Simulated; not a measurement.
# Simulated XPS, UPS and emission spectra of FeNi3

What would valence photoemission of FeNi3 look like, and what sets its shape?

Main program and level: unnamed code; DFT, PBE, plane-wave PAW, default files, scalar-relativistic, in the first sound run; inputs show where later runs differ.

**1. Starting point**

The structure is cubic, space group Pm-3m (No. 221). The conventional cell has a = 3.545 Å, b = 3.545 Å, c = 3.545 Å, α = 90.00°, β = 90.00°, γ = 90.00°. Nearest to Ni lie 8 Ni at 2.51 Å and 4 Fe at 2.51 Å. Fe has 12 Ni at 2.51 Å nearest. Farther neighbours are not listed.

**2. Self-consistent run, DOS and bands**

The base run gives the projected DOS, from which the spectra are built. The DOS is taken on a denser mesh than the density.

The input, input.yaml:

```yaml
crystal:
  lattice:
    - [3.545, 0.0, 0.0]
    - [0.0, 3.545, 0.0]
    - [0.0, 0.0, 3.545]
  atoms:
    - { symbol: Ni, position: [0.5, 0.5, 0.0], spin: 1.0 }
    - { symbol: Ni, position: [0.5, 0.0, 0.5], spin: 1.0 }
    - { symbol: Ni, position: [0.0, 0.5, 0.5], spin: 1.0 }
    - { symbol: Fe, position: [0.0, 0.0, 0.0], spin: 3.0 }
magnetization:
  spin_polarized: true
kpoints:
  mp_grid: { grid: [10, 10, 10] }
  band_path:
    path:
      - [[0.0, 0.0, 0.0], [0.0, 0.5, 0.0], [0.5, 0.5, 0.0], [0.0, 0.0, 0.0], [0.5, 0.5, 0.5], [0.0, 0.5, 0.0]]
      - [[0.5, 0.5, 0.5], [0.5, 0.5, 0.0]]
    npoints: 15
scf:
  occupations: { method: fermi_dirac, width: 0.05 }
  n_extra_bands: 12
hamiltonian:
  xc: pbe
  pseudopotentials: { kind: paw }
output:
  forces: true
  stress: true
  dos:
    projected: true
    de: 0.05
    e_range: [-28, 12]
    nscf_kmesh: { grid: [18, 18, 18] }
  fatbands: true
  write_density: true
  write_potential: true
  elf: true
  volumetric_format: npy
```

The run is started by

```
$ dft run input.yaml --threads 2 --pin off --max-ram 6144MiB --backend cpu --events-out ev --progress --plain --runs-dir out
```

Numbers of over 12 decimals in the logs are rounded to 6 here.

Output:

```text
scf.n_extra_bands = 12 over 35 filled bands (N_el = 70.0): the run solves 47 bands
Engine: dft, aarch64-unknown-linux-gnu
Pseudopotentials: kind: paw
Pseudopotential: Ni, paw, valence charge 18, recommended cutoff 420 eV (normal), Ni.paw
Pseudopotential: Fe, paw, valence charge 16, recommended cutoff 420 eV (normal), Fe.paw
Functional definition: PBE
  parameter kappa = 0.804
  parameter beta = 0.066725
  exchange = pbe_x(kappa = kappa, mu = beta*pi^2/3)
  correlation = pbe_c(beta = beta)
Crystal: 4 atoms, lattice volume = 44.550 Å³
Basis set: ecut = 420 eV, 895 PW (Γ), exchange–correlation on 48×48×48 points (8 copies of the dense FFT grid, shifted against one another)
Bands: 47, of which v1, the nominal top of the filled ones, is band 35 counted from 1 (34 counted from 0)
Symmetry: 48 space group operations
Space group: Pm-3m (ITA 221), of the structure as read, at distance tolerance 3.5e-5 Å
Magnetic group: BNS 221.92 (UNI 1594), of the structure as read, at distance tolerance 3.5e-5 Å
k-points: 56 of 1000
Non-local potential: Ni, projectors of the file, l = 0: 3, l = 1: 2, l = 2: 3, l = 3: 1
Non-local potential: Fe, projectors of the file, l = 0: 3, l = 1: 2, l = 2: 3, l = 3: 1
PAW form: soft (Blöchl's): semilocal exchange-correlation on the pseudo side does not see the compensation charge
PAW one-centre angular grid: Ni, 590 points (default); XC on 64 Gauss nodes
PAW one-centre angular grid: Fe, 590 points (default); XC on 64 Gauss nodes
Initial density: superposition of atomic densities (chi_scale 0.1, normalization cell)
Starting moments: Σ|m| = 6 μB on 4 of 4 sites
Initial wavefunctions: pseudopotential atomic-orbital guess
Functional: x = pbe(κ = 0.804, μ = 0.219515), c = pbe(β = 0.066725)
SCF iter   1: F=—  HF=-21997.768594 eV  |F-HF|=—  |Δ(HF+E_count)|=         —  Δρ=6.87e-2 (↑3.41e-2 ↓6.87e-2)  dr2=2.86e0  dr2_m=1.67e-1  M=5.504 μB ∫|m|=5.770 μB  β_m=0.30  ethr=3.10e-3  ⟨swp⟩=5.4  Hψ=17316  notcnv=0  defer=26
Mixer restart at iter 1: flushing history
preconditioner: auto → Kerker (q_TF=auto, 2.942 Å⁻¹)  [metal: Δε(μ)=0.004 eV  Ē_g=9.637 eV  σ=0.050 eV  W_gap=0.02  n_scr=18 (ndim 8)  ℏωp=34.3 eV  f_vac=0.000  D(μ)=2.39/eV (n_scr^D=26)]
spin=Collinear: Kerker preconditioning applied to the charge; magnetization (m = ρ↑ − ρ↓) channel mixes plain (no charge-response kernel on spin).
SCF iter   2: F=—  HF=-21997.119746 eV  |F-HF|=—  |Δ(HF+E_count)|=   6.49e-1  Δρ=3.73e-2 (↑1.30e-2 ↓3.73e-2)  dr2=4.55e-1  dr2_m=1.73e-1  M=5.330 μB ∫|m|=5.653 μB  β_m=0.33  ethr=3.10e-3  ⟨swp⟩=2.4  Hψ=8548  notcnv=0  defer=351
SCF iter   3: F=—  HF=-21998.209994 eV  |F-HF|=—  |Δ(HF+E_count)|=    1.09e0  Δρ=2.78e-2 (↑1.38e-2 ↓2.78e-2)  dr2=2.03e-1  dr2_m=1.27e-1  M=5.201 μB ∫|m|=5.576 μB  β_m=0.59  ethr=6.50e-4  ⟨swp⟩=2.7  Hψ=7486  notcnv=0  defer=357
SCF iter   4: F=—  HF=-21999.743922 eV  |F-HF|=—  |Δ(HF+E_count)|=    1.53e0  Δρ=3.56e-2 (↑1.07e-2 ↓3.56e-2)  dr2=6.17e-1  dr2_m=8.14e-2  M=4.901 μB ∫|m|=5.356 μB  β_m=0.70  ethr=2.90e-4  ⟨swp⟩=2.6  Hψ=9187  notcnv=0  defer=361
SCF iter   5: F=—  HF=-22000.032522 eV  |F-HF|=—  |Δ(HF+E_count)|=   2.89e-1  Δρ=1.19e-2 (↑1.02e-2 ↓1.19e-2)  dr2=1.30e-1  dr2_m=3.12e-3  M=4.812 μB ∫|m|=5.301 μB  β_m=0.65  ethr=2.90e-4  ⟨swp⟩=3.0  Hψ=9469  notcnv=0  defer=372
SCF iter   6: F=—  HF=-22000.007501 eV  |F-HF|=—  |Δ(HF+E_count)|=   2.50e-2  Δρ=2.87e-3 (↑2.04e-3 ↓2.87e-3)  dr2=7.81e-3  dr2_m=4.77e-4  M=4.823 μB ∫|m|=5.306 μB  β_m=0.83  ethr=1.86e-4  ⟨swp⟩=2.5  Hψ=8476  notcnv=0  defer=378
SCF iter   7: F=—  HF=-22000.019729 eV  |F-HF|=—  |Δ(HF+E_count)|=   1.22e-2  Δρ=1.75e-3 (↑4.55e-4 ↓1.75e-3)  dr2=1.40e-3  dr2_m=3.58e-4  M=4.809 μB ∫|m|=5.301 μB  β_m=0.78  ethr=1.12e-5  ⟨swp⟩=2.0  Hψ=8535  notcnv=0  defer=381
SCF iter   8: F=—  HF=-22000.019391 eV  |F-HF|=—  |Δ(HF+E_count)|=   3.38e-4  Δρ=1.17e-3 (↑5.57e-4 ↓1.17e-3)  dr2=7.71e-4  dr2_m=5.72e-5  M=4.810 μB ∫|m|=5.303 μB  β_m=0.89  ethr=2.00e-6  ⟨swp⟩=2.2  Hψ=7592  notcnv=0  defer=378
SCF iter   9: F=—  HF=-22000.019859 eV  |F-HF|=—  |Δ(HF+E_count)|=   4.68e-4  Δρ=3.13e-4 (↑7.20e-5 ↓3.13e-4)  dr2=3.62e-5  dr2_m=9.30e-6  M=4.804 μB ∫|m|=5.299 μB  β_m=0.95  ethr=1.10e-6  ⟨swp⟩=2.0  Hψ=7257  notcnv=0  defer=381
SCF iter  10: F=—  HF=-22000.019864 eV  |F-HF|=—  |Δ(HF+E_count)|=   4.66e-6  Δρ=8.79e-5 (↑6.80e-5 ↓8.79e-5)  dr2=5.44e-6  dr2_m=1.41e-7  M=4.805 μB ∫|m|=5.299 μB  β_m=0.97  ethr=5.17e-8  ⟨swp⟩=2.2  Hψ=7335  notcnv=0  defer=381
SCF iter  11: F=—  HF=-22000.019863 eV  |F-HF|=—  |Δ(HF+E_count)|=   2.56e-7  Δρ=2.67e-5 (↑8.08e-6 ↓2.67e-5)  dr2=6.14e-7  dr2_m=4.66e-8  M=4.805 μB ∫|m|=5.299 μB  β_m=0.98  ethr=7.77e-9  ⟨swp⟩=2.1  Hψ=7343  notcnv=0  defer=381
SCF iter  12: F=—  HF=-22000.019863 eV  |F-HF|=—  |Δ(HF+E_count)|=   6.01e-9  Δρ=2.29e-5 (↑6.59e-6 ↓2.29e-5)  dr2=2.43e-7  dr2_m=3.37e-8  M=4.805 μB ∫|m|=5.299 μB  β_m=0.92  ethr=8.78e-10  ⟨swp⟩=2.0  Hψ=7193  notcnv=0  defer=381
SCF iter  13: F=—  HF=-22000.019863 eV  |F-HF|=—  |Δ(HF+E_count)|=   7.75e-9  Δρ=5.12e-6 (↑8.94e-7 ↓5.12e-6)  dr2=9.29e-9  dr2_m=3.12e-9  M=4.805 μB ∫|m|=5.299 μB  β_m=0.96  ethr=3.48e-10  ⟨swp⟩=2.1  Hψ=6361  notcnv=0  defer=381
SCF iter  14: F=-22000.019863 eV  HF=-22000.019863 eV  |F-HF|=6.82e-9  |Δ(HF+E_count)|=  9.64e-10  Δρ=3.18e-6 (↑9.56e-7 ↓3.18e-6)  dr2=7.42e-9  dr2_m=5.12e-10  M=4.805 μB ∫|m|=5.299 μB  ethr=1.33e-11  ⟨swp⟩=10.5  Hψ=31775  notcnv=0
SCF 1 converged in 14 iterations: F = -22000.019863 eV  dr2 = 7.42e-9
  greatest PAW one-centre occupation: 1.002 electrons in one spin orbital (limit 2), on the Fe atom at site 3 (counted from 0), in its partial waves of l = 1
NSCF: frozen V_eff on 92 k-points
NSCF: frozen V_eff on 220 k-points
SCF converged after 14 iterations
Magnetization: 4.8047 μB (37.4024 up, 32.5976 down)
Absolute magnetization: 5.3021 μB (∫|ρ↑−ρ↓|, with the PAW one-centre terms)
Spin contamination: 0.1045 ħ² per cell (⟨S²⟩ above its minimum at these occupations)
Per-site moments (μB) at R_I (Å): [(0.682530, 1.034011), (0.682530, 1.034011), (0.682530, 1.034011), (2.910734, 1.034011)]
Free energy (F): -22000.019863 eV
Harris-Foulkes:  -22000.019863 eV  (|F-HF|=6.82e-9)
Internal energy: -21999.994272 eV  (E = F + TS)
E sigma→0 (E₀):  -22000.007068 eV
Entropy (-TS):   -0.025591 eV (-6.398 meV/atom)
Fermi energy:    18.272338 eV
--- Per-component energies (eV) ---
  E_band       = -1082.301645
  E_kinetic    = 1194.101284
  E_local      = -12495.234356  (includes V_loc(G=0)·N_el)
  E_nonlocal   = 2126.141270
  E_hartree    = 5223.132842
  E_xc         = -371.879436
  E_vxc        = -479.288972  (∫ρ·V_xc dr)
  E_paw        = -6255.611650  (= ΣΔE_a)
  E_vpaw       = -1874.292739  (= ΣTr[D̂ρ^β])
  E_aug_tail   = 0.001719  (compensation charges beyond the density's cutoff)
  E_ewald      = -11420.645946
  E_smearing   = -0.025591  (= −TS)
  E_closure    = -0.000000  (closes the sum)
  Σ components = -22000.019863   (vs F -22000.019863, Δ=0.00e0)
--- Forces (eV/Å), atoms counted from 1 ---
  atom   1  Ni     0.00000000     0.00000000     0.00000000
  atom   2  Ni     0.00000000    -0.00000000     0.00000000
  atom   3  Ni     0.00000000     0.00000000     0.00000000
  atom   4  Fe    -0.00000000     0.00000000     0.00000000
  max |Σ_I F_I| component: 3.05e-28 eV/Å
--- Stress (GPa, compression-positive) ---
       -0.215098       0.000000       0.000000
       -0.000000      -0.215098       0.000000
        0.000000       0.000000      -0.215098
  P = ⅓ Tr σ = -0.2151 GPa (-2.151 kbar)
--- Band table (eV; the first three rows and the last of 112) ---
  k-point 0 ↑: bands = [... 31 lower, 17.5542, 17.5542, 17.5542, 17.6247, 17.6247, 17.6247, 20.4179, 20.4179, ... 8 higher]
  k-point 1 ↑: bands = [... 31 lower, 17.3837, 17.4180, 17.5303, 17.5303, 17.5542, 17.6248, 19.7621, 20.8210, ... 8 higher]
  k-point 2 ↑: bands = [... 31 lower, 17.2423, 17.3416, 17.3416, 17.3680, 17.5543, 17.6251, 18.4265, 21.7528, ... 8 higher]
  k-point 55 ↓: bands = [... 31 lower, 17.7057, 18.3402, 18.3402, 18.3402, 19.0742, 19.0742, 19.0742, 19.4181, ... 8 higher]
```

Wall time 37 s (2 threads of Arm Neoverse V1, shared host); peak memory 0.64 GiB; 73 s of CPU time.

Numbers from this step:

| Item | Value |
| --- | --- |
| free energy | -22000.0199 eV |
| energy at zero smearing | -22000.0071 eV |
| smearing term TS | 0.02559 eV |
| Fermi energy | 18.27 eV |
| magnetization | 4.805 μB |
| absolute magnetization | 5.302 μB |
| site moments | 0.6825, 0.6825, 0.6825, 2.911 μB |
| symmetry operations | 48 |
| pressure | -0.2151 GPa |
| zero of energy | Fermi level |
| share of occupied states in no projected shell | 0.0239 of the occupied states in the window |
| DOS at the Fermi level | 3.400 states/eV/cell |

The electronic bands at the labelled points (eV, zero at the Fermi level; # counts the bands kept):

```
          point  up #21  up #22  up #23  up #24  down #13  down #14  down #17  down #18
              Γ   -0.65    2.15    2.15    2.15      0.00      0.29      1.02      1.02
0.47 of the way   -0.64   -0.30    3.86    3.86     -0.79     -0.54      0.29      0.52
              X   -0.71   -0.64    7.41    7.41     -0.96     -0.96     -0.12     -0.12
0.47 of the way   -0.80   -0.74    3.90    3.91     -0.92     -0.92     -0.36      0.23
              M    0.70    0.70    0.75    0.77     -1.23     -1.23     -0.67      0.18
0.47 of the way   -0.96    1.13    1.22    5.78     -1.25     -0.96     -0.11      0.46
              Γ   -0.65    2.15    2.15    2.15      0.00      0.29      1.02      1.02
0.47 of the way   -0.76    2.02    2.02    2.15     -1.19     -0.89      0.14      0.31
              R   -0.60   -0.60   -0.60   -0.48     -0.60     -0.56      0.07      0.07
0.47 of the way   -0.76   -0.73    2.76    2.82     -1.37     -1.29     -0.01      0.48
              X   -0.71   -0.64    7.41    7.41     -0.96     -0.96     -0.12     -0.12
      jump to R   -0.60   -0.60   -0.60   -0.48     -0.60     -0.56      0.07      0.07
0.47 of the way    0.41    0.42    0.42    0.48     -1.45     -1.41     -0.17      0.48
              M    0.70    0.70    0.75    0.77     -1.23     -1.23     -0.67      0.18
```

Of the projections kept (Ni s, Ni d, Fe s, Fe d, not projected), the largest for each band there; the rest of the weight can lie on other orbitals:

```
point              up #21              up #22              up #23              up #24            down #13            down #14   down #17   down #18
    Γ           Ni d 1.00  not projected 1.00  not projected 1.00  not projected 1.00           Ni d 1.00           Ni d 1.00  Fe d 0.63  Fe d 0.63
    X           Ni d 0.61           Ni d 1.00  not projected 0.96  not projected 0.96           Ni d 0.99           Ni d 0.99  Fe d 0.69  Fe d 0.69
    M           Ni d 0.57           Ni d 0.57           Fe s 0.44           Ni s 0.45           Ni d 1.00           Ni d 1.00  Ni d 1.00  Fe d 0.70
    Γ           Ni d 1.00  not projected 1.00  not projected 1.00  not projected 1.00           Ni d 1.00           Ni d 1.00  Fe d 0.63  Fe d 0.63
    R  not projected 1.00  not projected 1.00  not projected 1.00  not projected 1.00  not projected 1.00  not projected 1.00  Ni d 1.00  Ni d 1.00
    X           Ni d 0.61           Ni d 1.00  not projected 0.96  not projected 0.96           Ni d 0.99           Ni d 0.99  Fe d 0.69  Fe d 0.69
```

The DOS has structure finer than the step of the table below, so its rows give means over 0.5 eV, whole bins alone (the curve runs from -10.6 to 12.0 eV). Peaks (eV: height): total -2.62: 10.9, -1.52: 13.0, -0.93: 14.9, 0.78: 6.94; Ni 3d -2.62: 8.45, -1.52: 10.9, -0.93: 12.6, 0.78: 2.96; Fe 3d -4.03: 2.42, -2.52: 1.93, -0.93: 1.93, 0.38: 3.39; Ni 4s -5.12: 0.766, -4.42: 0.661, 1.27: 0.387, 6.47: 0.512; Fe 4s -4.12: 0.251, -0.72: 0.100, 2.48: 0.139, 6.88: 0.155.

* holds the states left over by the projection beside any projected weight of its own, shared among the starred shells. DOS against E, zero at the Fermi level; means over each step; values in states/eV/cell:

```csv
E (eV),total,Ni 3d,Fe 3d,Ni 4s,Fe 4s,Ni 4p*,Fe 4p*
-9.5,0,0,0,0,0,0,0
-9.0,0.0917,3.9e-5,2.0e-5,0.0657,0.0257,1.4e-4,7.2e-5
-8.5,0.225,5.5e-4,3.0e-4,0.162,0.0616,7.9e-4,4.1e-4
-8.0,0.317,0.00244,0.00133,0.226,0.0839,0.00177,9.1e-4
-7.5,0.403,0.00711,0.00389,0.285,0.102,0.00301,0.00152
-7.0,0.497,0.0172,0.00954,0.344,0.120,0.00455,0.00223
-6.5,0.621,0.0387,0.0226,0.411,0.139,0.00662,0.00311
-6.0,0.776,0.0852,0.0488,0.487,0.141,0.00927,0.00433
-5.5,1.28,0.272,0.204,0.617,0.165,0.0150,0.00629
-5.0,2.64,0.897,0.791,0.721,0.195,0.0273,0.0102
-4.5,3.96,1.90,1.19,0.599,0.207,0.0453,0.0159
-4.0,5.92,3.31,1.89,0.393,0.203,0.0912,0.0305
-3.5,5.71,3.59,1.59,0.257,0.102,0.122,0.0413
-3.0,7.97,5.97,1.50,0.174,0.0587,0.199,0.0678
-2.5,9.44,7.35,1.51,0.199,0.0571,0.247,0.0836
-2.0,8.86,6.98,1.31,0.207,0.0443,0.238,0.0803
-1.5,10.3,8.43,1.36,0.171,0.0578,0.180,0.0604
-1.0,11.7,9.84,1.50,0.124,0.0783,0.142,0.0473
-0.5,3.91,3.25,0.357,0.141,0.0751,0.0651,0.0216
0.0,3.01,2.14,0.554,0.167,0.0550,0.0728,0.0243
0.5,6.05,2.44,3.09,0.260,0.0644,0.144,0.0482
1.0,3.50,1.32,1.60,0.314,0.0804,0.141,0.0472
1.5,1.41,0.425,0.340,0.331,0.0788,0.176,0.0589
2.0,0.981,0.204,0.164,0.244,0.0729,0.223,0.0743
2.5,1.19,0.210,0.226,0.245,0.123,0.289,0.0964
3.0,1.14,0.177,0.161,0.248,0.108,0.335,0.112
3.5,0.966,0.129,0.0973,0.202,0.0807,0.343,0.115
4.0,0.849,0.0964,0.0658,0.162,0.0609,0.348,0.116
4.5,0.727,0.0701,0.0446,0.121,0.0439,0.335,0.112
5.0,0.603,0.0495,0.0299,0.0846,0.0299,0.307,0.102
5.5,0.636,0.0492,0.0250,0.173,0.0332,0.267,0.0891
6.0,0.763,0.0563,0.0229,0.279,0.0801,0.244,0.0814
6.5,1.15,0.0809,0.0472,0.477,0.125,0.315,0.105
7.0,1.27,0.0769,0.0412,0.402,0.142,0.458,0.153
7.5,1.13,0.0559,0.0274,0.247,0.0954,0.526,0.175
8.0,1.01,0.0420,0.0197,0.158,0.0623,0.550,0.183
8.5,0.946,0.0331,0.0150,0.108,0.0422,0.561,0.187
9.0,1.04,0.0319,0.0131,0.158,0.0402,0.599,0.200
9.5,1.14,0.0318,0.0137,0.208,0.0604,0.619,0.206
10.0,1.41,0.0352,0.0146,0.320,0.0867,0.712,0.238
10.5,1.45,0.0305,0.0126,0.271,0.0709,0.799,0.266
11.0,1.48,0.0257,0.0106,0.203,0.0577,0.884,0.295
11.5,1.51,0.0224,0.00903,0.162,0.0546,0.943,0.314
```

This run's widths, added to any smearing of the DOS itself: Gaussian 0.45 eV, Lorentzian 0.1 eV plus 0.05 an eV of depth. The intensity by binding energy, zero at the Fermi level; values in % of the maximum within 13 eV:

```
binding energy (eV)  21.2 eV  150 eV  1486.7 eV  8047.8 eV
               -1.0     1.37    1.34       1.36       1.76
               -0.5     2.73    2.69       2.73       3.48
                0.0     15.5    15.5       15.9       21.7
                0.5     44.3    44.9       45.6       53.8
                1.0     98.8    98.9       99.0       99.1
                1.5     92.8    92.2       92.3       95.5
                2.0     83.1    81.3       81.4       88.3
                2.5     83.4    80.6       80.4       88.1
                3.0     73.1    69.0       68.4       78.1
                3.5     57.2    50.9       50.2       69.7
                4.0     51.2    43.6       43.4       77.1
                4.5     34.9    29.3       30.4       78.0
                5.0     20.1    16.3       18.5       72.6
                5.5     9.11    7.43      10.00       59.9
                6.0     3.98    3.30       5.71       47.7
                6.5     2.27    1.90       4.03       40.1
                7.0     1.47    1.22       3.05       33.6
                7.5     1.01   0.845       2.37       27.7
                8.0    0.739   0.617       1.83       21.9
                8.5    0.554   0.467       1.33       15.6
                9.0    0.417   0.360      0.820       8.48
                9.5    0.322   0.285      0.457       3.40
               10.0    0.266   0.238      0.322       1.81
               10.5    0.227   0.204      0.257       1.23
```

Maxima picked by a test of local sharpness, so broad peaks and shoulders can be missing; peaks within 0.45 eV of a curve's cut are left out. Valence peaks, by row:

```
photon energy (eV)  binding energy (eV)  height (% of the maximum within 13 eV)  main shell  its share (%)
              21.2                  2.5                                   83.45       Ni 3d          74.21
              21.2                 1.05                                     100       Ni 3d          79.97
               150                 1.05                                     100       Ni 3d          88.92
              1487                 1.05                                     100       Ni 3d          90.74
              8048                 4.25                                    79.8       Ni 4s          47.46
              8048                 1.05                                     100       Ni 3d          77.23
```

(Continued in part 2 of 5.)

[Logs are printed without paths, hosts, clocks, repeated set-up lines and the standing remarks that a program may print on its own settings, such as how far it seeks lower states.]

[Hosts, paths, dates, database ids (printed as entryN), source tags and the programs' standing remarks are cut or masked in the printed files.]

[Maps of the electrostatic potential energy from the program leave out the sawtooth potential of an applied field or a dipole correction, so their vacuum need not be flat; work functions include it.]

[Peak lists hold at most the 14 tallest peaks of each spectrum; further lines can be left out.]
